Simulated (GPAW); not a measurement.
**wurtzite (GaN)₁₋ₓ(AlN)ₓ at x = 0.25: the N K absorption edge**

Aim: the N K edge in wurtzite (GaN)₁₋ₓ(AlN)ₓ at x = 0.25, one member of a composition series.

Calculated with GPAW 26.7.0; X-ray absorption from dipole matrix elements to empty bands, plane-wave PAW LDA.

**1. The structure**

The cell holds 16 atoms: 6 Ga, 8 N and 2 Al. Cell: a = 6.340 Å, b = 5.490 Å, c = 5.134 Å, α = 90.0°, β = 90.0°, γ = 90.0°. 16-atom wurtzite cell, 2 of 8 Ga sites taken by Al at random, lattice constants typed for the ends and interpolated (Vegard).

Structure file:

```xyz
16
Lattice="6.3395 0.0000 0.0000 0.0000 5.4902 0.0000 0.0000 0.0000 5.1342" Properties=species:S:1:pos:R:3 pbc="T T T"
Ga    6.3274    5.4681    0.0093
N     0.0039    1.8259    0.6335
Ga    0.0126    1.8396    2.5686
N     6.3278    5.4865    3.1837
Al    1.5901    2.7558    0.0020
N     1.5902    4.5614    0.6303
Al    1.5953    4.5913    2.5449
N     1.5758    2.7376    3.1902
Ga    3.1810    5.4804    5.1196
N     3.1622    1.8445    0.6420
Ga    3.1558    1.8115    2.5618
N     3.1699    0.0043    3.2016
Ga    4.7487    2.7477    0.0077
N     4.7653    4.5774    0.6354
Ga    4.7727    4.5748    2.5699
N     4.7387    2.7518    3.1978
```

**2. Relaxation**

Bond lengths around the absorber set the edge shape, so the atoms are relaxed before any spectrum.

relax.py

```python
import numpy as np
from ase import Atoms
from ase.parallel import parprint, paropen
from gpaw import GPAW, PW, FermiDirac, Mixer, MixerDif, setup_paths
from ase.optimize import BFGS

atoms = Atoms('GaNGaNAlNAlNGaNGaNGaNGaN',
    cell=[[6.3395, 0, 0],
     [0, 5.490168, 0],
     [0, 0, 5.13425]],
    scaled_positions=[[0.998084, 0.99598, 0.001807],
     [0.000615, 0.332571, 0.123389],
     [0.001984, 0.335071, 0.500287],
     [0.998157, 0.999329, 0.620096],
     [0.250828, 0.501958, 0.000395],
     [0.250834, 0.830836, 0.122768],
     [0.251642, 0.836283, 0.495662],
     [0.248563, 0.498638, 0.621354],
     [0.501772, 0.998225, 0.997146],
     [0.498815, 0.335964, 0.125046],
     [0.497807, 0.329945, 0.498971],
     [0.500024, 0.000786, 0.623572],
     [0.749071, 0.500471, 0.001499],
     [0.75168, 0.833754, 0.123753],
     [0.752852, 0.83327, 0.500534],
     [0.747488, 0.501218, 0.622833]],
    pbc=True)
atoms.calc = GPAW(legacy_gpaw=True, mode=PW(500, force_complex_dtype=True), xc='LDA', setups={},
    kpts={'size': (3, 3, 3), 'gamma': True}, occupations=FermiDirac(0.08),
    charge=0, mixer=Mixer(0.1, 5, 50), maxiter=150,
    convergence={'density': 0.0001, 'eigenstates': 1e-6}, txt='relax.txt')
steps = []
opt = BFGS(atoms, logfile='-')
opt.attach(lambda: steps.append([atoms.get_potential_energy(), float(np.linalg.norm(atoms.get_forces(), axis=1).max())]))
done = opt.run(fmax=0.05, steps=30)
out = dict(done=bool(done), steps=steps, frac=atoms.get_scaled_positions().tolist())
import json
with paropen('out.json', 'w') as f:
    json.dump(out, f)
```

On the command line:

```
> OMP_NUM_THREADS=1 mpirun -n 4 gpaw python relax.py
```

Numbers of over 12 decimals in the logs are rounded to 6 here.

The log of the run:

```text
Input parameters:
  convergence: {density: 0.0001,
                eigenstates: 1e-06}
  kpts: {gamma: True,
         size: (3, 3, 3)}
  maxiter: 150
  mixer: {backend: pulay,
          beta: 0.1,
          method: separate,
          nmaxold: 5,
          weight: 50}
  mode: {ecut: 500.0,
         force_complex_dtype: True,
         name: pw}
  occupations: {fixmagmom: False,
                name: fermi-dirac,
[...]
Forces in eV/Ang:
[...]
14 Ga    0.00542    0.00562   -0.01272
 15 N     0.00146    0.02276   -0.00668
Step     Time          Energy          fmax
BFGS:    0 00:22:17     -110.766041        1.914799
BFGS:    1 00:22:29     -110.944194        1.221686
BFGS:    2 00:22:41     -111.083973        0.483363
BFGS:    3 00:22:49     -111.098859        0.384700
[...]
BFGS:    8 00:23:23     -111.116541        0.075184
BFGS:    9 00:23:28     -111.116877        0.043096
[key lines of the parts left out:]
Converged after 4 iterations.
Dipole moment: (-8.617502, 7.558276, -6.235706) |e|*Ang
Free energy:   -111.116877
Fermi level: 7.30729
```

It took 93 s on 4 MPI ranks of Arm Neoverse V2, shared host; peak memory 0.28 GiB.

In 9 steps the energy fell by 351 meV (energies extrapolated to zero smearing) and the largest force to 0.043 eV/Å. Atom 8 (N; the text counts from 1, the script from 0) is among those that moved most, by 0.09 Å.

**3. The field without a hole**

A plain self-consistent run shows whether there is a gap, which decides the set-up of the core-hole run.

scf.py

```python
import numpy as np
from ase import Atoms
from ase.parallel import parprint, paropen
from gpaw import GPAW, PW, FermiDirac, Mixer, MixerDif, setup_paths
from gpaw.test import gen
setup_paths.insert(0, '.')
gen('N', name='nch1s', xcname='LDA', corehole=(1, 0, 0), write_xml=True)
from gpaw.mpi import world
world.barrier()

atoms = Atoms('GaNGaNAlNAlNGaNGaNGaNGaN',
    cell=[[6.3395, 0, 0],
     [0, 5.490168, 0],
     [0, 0, 5.13425]],
    scaled_positions=[[0.0044247, 0.9990326, 0.9999932],
     [0.00846, 0.3374256, 0.1177742],
     [0.0036242, 0.334127, 0.5000468],
     [0.0088235, 0.9957152, 0.6180838],
     [0.249807, 0.5027533, 0.99968],
     [0.2503567, 0.8218918, 0.132606],
     [0.2501836, 0.8304669, 0.4997806],
     [0.2496842, 0.5113968, 0.6324582],
     [0.4962554, 0.9990221, 0.9999807],
     [0.4910964, 0.3373119, 0.1177089],
     [0.495496, 0.3339911, 0.4999876],
     [0.4916178, 0.9955006, 0.6179834],
     [0.7497975, 0.4979805, 0.001214],
     [0.7502549, 0.8352737, 0.1202692],
     [0.7502017, 0.8348289, 0.501063],
     [0.7495215, 0.4975663, 0.6206217]],
    pbc=True)
atoms.calc = calc = GPAW(legacy_gpaw=True, mode=PW(500, force_complex_dtype=True), xc='LDA', setups={1: 'nch1s'},
    kpts={'size': (4, 4, 4), 'gamma': True}, occupations=FermiDirac(0.05),
    charge=0, mixer=Mixer(0.1, 5, 50), maxiter=150,
    convergence={'density': 0.0001, 'eigenstates': 1e-6}, txt='scf.txt')
energy = atoms.get_potential_energy() + calc.get_reference_energy()
ef = calc.get_fermi_level()
out = dict(energy=energy, fermi=ef, forces=atoms.get_forces().tolist())
parprint(f'all-electron energy {energy:.4f} eV, Fermi level {ef:.4f} eV')
ev = np.array([[calc.get_eigenvalues(k, s) for k in range(len(calc.get_ibz_k_points()))] for s in range(calc.get_number_of_spins())])
out['homo'], out['lumo'], out['counts'] = ev[ev < ef].max(), ev[ev > ef].min(), sorted(set((ev < ef).sum((0, 2)).tolist()))
out['filled'] = (ev[:, 0] < ef).sum(1).tolist()
import json
with paropen('out.json', 'w') as f:
    json.dump(out, f)
```

On the command line:

```
> OMP_NUM_THREADS=1 mpirun -n 4 gpaw python scf.py
```

The log of the run:

```text
Input parameters:
  convergence: {density: 0.0001,
                eigenstates: 1e-06}
  kpts: {gamma: True,
         size: (4, 4, 4)}
  maxiter: 150
  mixer: {backend: pulay,
          beta: 0.1,
          method: separate,
          nmaxold: 5,
          weight: 50}
  mode: {ecut: 500.0,
         force_complex_dtype: True,
         name: pw}
  occupations: {fixmagmom: False,
                name: fermi-dirac,
                width: 0.05}
  setups: {1: nch1s}

Initialize ...

[... PAW data sets ...]

Reference energy: -341772.174781  # eV

Spin-paired calculation

[... convergence settings ...]
Symmetries present (total): 1
  [... symmetry matrices ...]

64 k-points: 4 x 4 x 4 Monkhorst-Pack grid + [1/8,1/8,1/8]
36 k-points in the irreducible part of the Brillouin zone
       k-points in crystal coordinates                weights
   0:     0.00000000    0.00000000    0.00000000          1/64
   1:     0.00000000    0.00000000    0.25000000          2/64
   2:     0.00000000    0.00000000    0.50000000          1/64
   3:     0.00000000    0.25000000   -0.25000000          2/64
   4:     0.00000000    0.25000000    0.00000000          2/64
   5:     0.00000000    0.25000000    0.25000000          2/64
   6:     0.00000000    0.25000000    0.50000000          2/64
   7:     0.00000000    0.50000000    0.00000000          1/64
   8:     0.00000000    0.50000000    0.25000000          2/64
   9:     0.00000000    0.50000000    0.50000000          1/64
          ...
  35:     0.50000000    0.50000000    0.50000000          1/64

Wave functions: Plane wave expansion
  Cutoff energy: 500.000 eV
  Number of coefficients (min, max): 4506, 4560
  Pulay-stress correction: 0.000000 eV/Ang^3 (de/decut=0.000000)
  Using FFTW library
  Wavefunction extrapolation:
    Improved wavefunction reuse through dual PAW basis

Occupation numbers: Fermi-Dirac:
  width: 0.0500  # eV

Eigensolver
   Davidson(niter=2)

Densities:
  Coarse grid: 35*30*27 grid
  Fine grid: 70*60*54 grid
  Total Charge: 0.000000

Density mixing:
  Method: separate
  Backend: pulay
  Linear mixing parameter: 0.1
  old densities: 5
  Width of damping distribution: 1.1
  Damping of long wavelength oscillations: 50

[... Hamiltonian set-up ...]
Number of atoms: 16
Number of atomic orbitals: 64
Number of bands in calculation: 43
Number of valence electrons: 64
Bands to converge: occupied

... initialized

Initializing position-dependent things.

Density initialized from atomic densities
Creating initial wave functions:
  43 bands from LCAO basis set

    Ga------Ga------.
   /|  Al           |
  / N       N       |
 *  |           Ga  |
 |  |  Nl     N     |
 |Ga|     Ga        |
 |  .--N--------N---.
 |N/      N   Ga   /
 |/               /
 *---------------*

Atomic positions and initial magnetic moments

Positions:
   0 Ga     0.028050    5.484857    5.134215    ( 0.0000,  0.0000,  0.0000)
   1 N      0.053632    1.852523    0.604682    ( 0.0000,  0.0000,  0.0000)
   2 Ga     0.022976    1.834413    2.567365    ( 0.0000,  0.0000,  0.0000)
   3 N      0.055937    5.466644    3.173397    ( 0.0000,  0.0000,  0.0000)
   4 Al     1.583651    2.760200    5.132607    ( 0.0000,  0.0000,  0.0000)
   5 N      1.587136    4.512324    0.680832    ( 0.0000,  0.0000,  0.0000)
   6 Al     1.586039    4.559403    2.565999    ( 0.0000,  0.0000,  0.0000)
[...]
13 N      4.756241    4.585793    0.617492    ( 0.0000,  0.0000,  0.0000)
  14 Ga     4.755904    4.583351    2.572583    ( 0.0000,  0.0000,  0.0000)
  15 N      4.751592    2.731723    3.186427    ( 0.0000,  0.0000,  0.0000)

Unit cell:
           periodic     x           y           z      points  spacing
  1. axis:    yes    6.339500    0.000000    0.000000    35     0.1811
  2. axis:    yes    0.000000    5.490168    0.000000    30     0.1830
  3. axis:    yes    0.000000    0.000000    5.134250    27     0.1902

  Lengths:   6.339500   5.490168   5.134250
  Angles:   90.000000  90.000000  90.000000

Effective grid spacing dv^(1/3) = 0.1847

iter:   1  -125.055127
iter:   2  -118.412006   -0.96  -0.56
iter:   3  -111.413228   -0.28  -0.67
iter:   4  -111.345849   -1.27  -1.12
iter:   5  -111.155913   -2.17  -1.41
iter:   6  -111.147568   -2.83  -2.20
iter:   7  -111.142548c  -3.39  -2.31
iter:   8  -111.147187c  -3.21  -2.65
iter:   9  -111.142031c  -3.36  -2.48
iter:  10  -111.141832c  -5.26  -3.06
iter:  11  -111.141900c  -4.64  -3.27
iter:  12  -111.141787c  -4.71  -3.24
iter:  13  -111.141751c  -5.53  -3.49
iter:  14  -111.141747c  -6.98c -3.88
iter:  15  -111.141749c  -6.36c -3.97
iter:  16  -111.141746c  -6.41c -4.05c

Converged after 16 iterations.

Dipole moment: (-8.618277, 7.559961, -6.239112) |e|*Ang

Energy contributions relative to reference atoms: (reference = -341772.174781)

Kinetic:       +206.469813
Potential:     -175.184154
External:        +0.000000
XC:            -142.233963
Entropy (-ST):   -0.000000
Local:           -0.193443
SIC:             +0.000000
--------------------------
Free energy:   -111.141746
Extrapolated:  -111.141746

Showing only first 2 kpts
 Kpt  Band  Eigenvalues  Occupancy
  0    30      6.00417    2.00000
  0    31      6.02041    2.00000
  0    32      8.49464    0.00000
  0    33     10.59295    0.00000

  1    30      5.83997    2.00000
  1    31      5.86240    2.00000
  1    32      9.58001    0.00000
  1    33     10.41711    0.00000

Fermi level: 7.20199

Gap: 2.474 eV
Transition (v -> c):
  (s=0, k=0, n=31, [0.00, 0.00, 0.00]) -> (s=0, k=0, n=32, [0.00, 0.00, 0.00])
No difference between direct/indirect transitions

Forces in eV/Ang:
  0 Ga   -0.00367   -0.00921    0.01141
  1 N    -0.01429   -0.00092    0.00277
  2 Ga    0.02221   -0.00050   -0.00338
  3 N    -0.02517    0.00019   -0.00418
  4 Al    0.00396    0.00520    0.01371
  5 N    -0.00836    0.00422    0.01652
  6 Al   -0.00410   -0.00101    0.01055
[...]
13 N     0.00229    0.01018   -0.01402
 14 Ga    0.00031    0.00520   -0.01427
 15 N     0.00941    0.00248   -0.01108
Scalar-relativistic atomic LDA calculation for N (Nitrogen, Z=7)
Core hole in 1s state (1s occupation: 2.0)
300 radial gridpoints.
|------------------------------------------------|
|------------------------------------------------|
[... the atom generator's iteration count ...]

Energy contributions:
-------------------------
Kinetic:      +53.816217
XC:            -6.142385
Potential:   -101.727472
-------------------------
Total:        -54.053639

state      eigenvalue         ekin         rmax
-----------------------------------------------
1s^2.0 :   -14.019608    21.782698        0.149
2s^2.0 :    -0.676924     2.368146        1.016
2p^3.0 :    -0.265967     1.838177        0.965
-----------------------------------------------
(units: Bohr and Hartree)

Generating PAW setup
Kinetic energy of the core from tauc = 43.592016
Cutoffs:
rc(s)=1.140
rc(p)=1.000
rc(d)=1.090
rc(vbar)=1.120
rc(comp)=1.090
rc(nct)=1.140

Kinetic energy of the core states: 43.565395
Charge: 0.0
Core electrons: 2.0
Valence electrons: 5.0
Pseudo-core charge: 0.013034
Shape function alpha=8.417
Pseudo-electron charge 5.012684
state    eigenvalue         norm
--------------------------------
2s(2) :    -0.676924     1.071713
*s    :     0.323076
2p(3) :    -0.265967     0.952074
*p    :     0.734033
*d    :     0.000000
--------------------------------

Diagonalizing with gridspacing h=0.050

state   all-electron     PAW
-------------------------------
2s:      -0.676924    -0.677975
2p:      -0.265967    -0.268121
*d:                    0.048644
*f:                    0.076426
-------------------------------
all-electron energy -341883.3165 eV, Fermi level 7.2020 eV
```

Run time: 43 s. Hardware: 4 MPI ranks; peak memory 0.3 GiB; 2.8 min of CPU time.

The mesh shows a gap of 2.47 eV. The excited electron is kept all the same, so that all members of the series, with or without a gap, are treated alike.

**4. Cell without a hole, the energy reference**

The photon energy needs a difference of total energies, so the cell and mesh of the coming hole run are first run without a hole.

Changes to scf.py since step 3:

```diff
@@ -32,3 +32,3 @@
 atoms.calc = calc = GPAW(legacy_gpaw=True, mode=PW(500, force_complex_dtype=True), xc='LDA', setups={1: 'nch1s'},
-    kpts={'size': (4, 4, 4), 'gamma': True}, occupations=FermiDirac(0.05),
+    kpts={'size': (3, 3, 3), 'gamma': True}, occupations=FermiDirac(0.02),
     charge=0, mixer=Mixer(0.1, 5, 50), maxiter=150,
```

The log of the run:

```text
Input parameters:
  convergence: {density: 0.0001,
                eigenstates: 1e-06}
  kpts: {gamma: True,
         size: (3, 3, 3)}
  maxiter: 150
  mixer: {backend: pulay,
          beta: 0.1,
          method: separate,
          nmaxold: 5,
          weight: 50}
  mode: {ecut: 500.0,
         force_complex_dtype: True,
         name: pw}
  occupations: {fixmagmom: False,
                name: fermi-dirac,
[...]
2s(2) :    -0.676924     1.071713
*s    :     0.323076
2p(3) :    -0.265967     0.952074
*p    :     0.734033
*d    :     0.000000
--------------------------------

Diagonalizing with gridspacing h=0.050

state   all-electron     PAW
-------------------------------
2s:      -0.676924    -0.677975
2p:      -0.265967    -0.268121
*d:                    0.048644
*f:                    0.076426
-------------------------------
all-electron energy -341883.2917 eV, Fermi level 6.5990 eV
[key lines of the parts left out:]
Converged after 17 iterations.
Dipole moment: (-8.617182, 7.558242, -6.235529) |e|*Ang
Free energy:   -111.116874
Fermi level: 6.59896
```

Elapsed: 22 s, on 4 MPI ranks; peak memory 0.27 GiB; 88 s of CPU time.

Reference energy: -341883.292 eV with the cores included.

[end of part 1 of 3]

[Banner, clock and machine lines of the logs are left out without a mark of their own.]

[Logs are printed without paths, hosts, clocks, repeated set-up lines and the standing remarks that a program may print on its own settings, such as how far it seeks lower states.]

[Hosts, paths, dates, database ids (printed as entryN), source tags and the programs' standing remarks are cut or masked in the printed files.]

[Lists of maxima count a maximum above −3 eV only where it reaches 4 % of the highest in the window and stands out from its surroundings by 2 % of it (1.5 % where it reaches 55 %); shoulders and weaker maxima are passed over, and of the rest the first, up to two pre-edge ones and the few strongest are named.]
